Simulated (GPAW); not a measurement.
# 1 ML Fe on Cu(001), 3 substrate layers: exchange couplings by hand from total energies

Can a spin model with one coupling foretell the energy of a further order of 1 ML Fe on Cu(001), 3 substrate layers?

Main program and level: GPAW 26.7.0; PBE; plane waves with GPAW's PAW setups, scalar-relativistic.

### 1. Starting point

The cell holds 4 atoms: 3 Cu and 1 Fe. Its edges and angles: a = 2.556 Å, b = 2.556 Å, c = 19.397 Å, α = 90.0°, β = 90.0°, γ = 90.0°. pseudomorphic film on the substrate's lattice, hard-sphere layer spacings, unrelaxed, 14 A of vacuum. Vacuum lies along c.

Coordinates:

```
Cu Fe
1.0
     2.55619    0.00000    0.00000
     0.00000    2.55619    0.00000
     0.00000    0.00000   19.39682
Cu Fe
3 1
Direct
  0.00000 0.00000 0.36088
  0.50000 0.50000 0.45407
  0.00000 0.00000 0.54726
  0.50000 0.50000 0.63912
```

### 2. The parallel order

All energies count from this run.

order1.py

```python
import json
import numpy as np
from ase import Atoms
from ase.parallel import paropen, parprint
from gpaw import GPAW

atoms = Atoms(['Cu', 'Cu', 'Cu', 'Fe'],
    cell=[[2.556191, 0.0, 0.0],
         [0.0, 2.556191, 0.0],
         [0.0, 0.0, 19.396817]],
    scaled_positions=[[0.0, 0.0, 0.360884],
         [0.5, 0.5, 0.454069],
         [0.0, 0.0, 0.547255],
         [0.5, 0.5, 0.639116]],
    pbc=True,
    magmoms=[0.0, 0.0, 0.0, 2.8])
atoms.calc = GPAW(mode={'name': 'pw', 'ecut': 500},
    xc='PBE',
    kpts={'size': (14, 14, 1), 'gamma': True},
    occupations={'name': 'fermi-dirac', 'width': 0.05},
    convergence={'density': 1e-05, 'energy': 1e-05},
    maxiter=250,
    symmetry={'tolerance': 1e-4},
    txt='order1.txt')
e = atoms.get_potential_energy(force_consistent=True)
res = {'free_energy': e, 'energy_sigma0': atoms.get_potential_energy(), 'fermi_energy': atoms.calc.get_fermi_level()}
res['moments'] = atoms.get_magnetic_moments().tolist()
res['total'] = atoms.get_magnetic_moment()
parprint('site moments (muB):', np.round(res['moments'], 3))
parprint(f"total moment: {res['total']:.3f} muB")
parprint(f'free energy: {e:.6f} eV')
atoms.calc.write('order1.gpw')
with paropen('results.json', 'w') as f:
    json.dump(res, f)
```

Started as:

```
$ OMP_NUM_THREADS=1 mpirun -n 4 gpaw python order1.py > order1.log
```

Numbers of over 12 decimals in the logs are rounded to 6 here.

Output:

```text
site moments (muB): [-0.003 -0.017  0.046  2.765]
total moment: 2.822 muB
free energy: -18.176099 eV

--- order1.txt ---
Input parameters:
  mode=PW(ecut=500),
  convergence={'density': 1e-05, 'energy': 1e-05},
  kpts=MonkhorstPack(size=(14, 14, 1), gamma=True),
  maxiter=250,
  occupations=Occupations(name='fermi-dirac', width=0.05),
  symmetry=Symmetry(tolerance=0.0001),
  xc=XC(name='PBE')

[...]
|         16 |        -1.498 |     1.000 |        -1.142 |     1.000 |
|         17 |        -1.205 |     1.000 |        -1.045 |     1.000 |
[...]
|         27 |         6.490 |     0.000 |         6.533 |     0.000 |
|         28 |         7.634 |     0.000 |         7.764 |     0.000 |
|         29 |        10.167 |     0.000 |        10.231 |     0.000 |
|         30 |        10.690 |     0.000 |        10.840 |     0.000 |

No gap
No difference between direct/indirect transitions

[key lines of the parts left out:]
Free energy:     -18.176099
Converged in 25 steps
dipole moment: (-11.128611, -11.128611, 0.006703)  # |e|*Ang
Fermi level: 0.393
```

It took 71 s on 4 MPI ranks of Arm Neoverse V1, shared host; peak memory 0.93 GiB.

Spin moment in the augmentation sphere by atom:

| atom | spin moment in the augmentation sphere (μB) |
| --- | --- |
| Cu1 | 0.00 |
| Cu2 | -0.02 |
| Cu3 | 0.05 |
| Fe4 | 2.76 |

Numbers from this step:

- magnetization: 2.822 μB
- final state: ferromagnetic

After 25 cycles the largest moment stands at 2.76 μB.

### 3. The orders used for the fit

The other orders were run with the same settings, on meshes that hold the same points. Free energies (smearing 0.05 eV, its entropy term included) are divided by the number of Fe atoms; q is in fractions of the reciprocal vectors of the first run's cell.

| order | atoms | mesh | free energy (eV) | eV per Fe | largest moment (μB) |
| --- | --- | --- | --- | --- | --- |
| F + | 4 | 14×14×1 | -18.1761 | -18.1761 | 2.76 |
| AF q=(0,1/2,0) +- | 8 | 14×7×1 | -35.9909 | -17.9954 | 2.63 |

### 4. Counting neighbours

With E = −Σ J e_i·e_j over ordered pairs of unit vectors, turning a neighbour from parallel to opposed costs 2J a Fe atom. So an order lies 2 Σ n J over the parallel one, n being the opposed neighbours in each shell.

| shell | distance (Å) | neighbours | opposed in AF q=(0,1/2,0) +- | opposed in AF q=(1/2,1/2,0) +- |
| --- | --- | --- | --- | --- |
| J1 | 2.56 | 4 | 2 | 4 |
| J2 | 3.61 | 4 | 4 | 0 |

Only J1 is kept.

### 5. Solving

```
2 × 2 × J1 = +180.65 meV    (AF q=(0,1/2,0) +-)
J1 = +45.16 meV
```

### 6. The test

The couplings now give the orders that were left out:

```
2 × 4 × (+45.16) = +361.28 meV    (AF q=(1/2,1/2,0) +-)
```

The runs themselves:

| order | atoms | mesh | free energy (eV) | eV per Fe | largest moment (μB) | over the parallel order (meV) | foretold (meV) |
| --- | --- | --- | --- | --- | --- | --- | --- |
| AF q=(1/2,1/2,0) +- | 8 | 7×14×1 | -35.7834 | -17.8917 | 2.63 | +284.42 | +361.28 |

### 7. One more shell

The miss asks for the next shell, which takes one more order into the fit and leaves none for a test.

```
2 × 2 × J1 + 2 × 4 × J2 = +180.65 meV    (AF q=(0,1/2,0) +-)
2 × 4 × J1 = +284.42 meV    (AF q=(1/2,1/2,0) +-)
J1 = +35.55 meV
J2 = +4.80 meV
```

### 8. Results

```json
{"J1 (Fe–Fe at 2.56 Å)": "45.2 meV", "largest miss on the orders left out": "77 meV", "J1 with 2 shells": "35.5 meV", "J2 with 2 shells": "4.8 meV"}
```

**Reading.** The model misses the order left out by 77 meV, 27 % of the span of the orders, so it holds only roughly. With the next shell added the couplings are J1 = +35.55 and J2 = +4.80 meV, untested. The first dropped shell that the test feels is J2 at 3.61 Å. The site moments spread by 5.0 % over the orders. In a metal couplings reach far, and the mesh was not tested. The couplings are effective ones: further shells with opposed neighbours are folded into them or show in the miss. No mean-field temperature is given: it needs a model that holds, an unfrustrated order and couplings in all three dimensions.

[Logs and program files are shortened in this print: banners, set-up blocks, solver, clock and traceback lines can be left out without a mark of their own.]

[Logs are printed without paths, hosts, clocks, repeated set-up lines and the standing remarks that a program may print on its own settings, such as how far it seeks lower states.]

[Hosts, paths, dates, database ids (printed as entryN), source tags and the programs' standing remarks are cut or masked in the printed files.]

[Where a cell is said to come from a database of computed structures, the database is the Materials Project.]
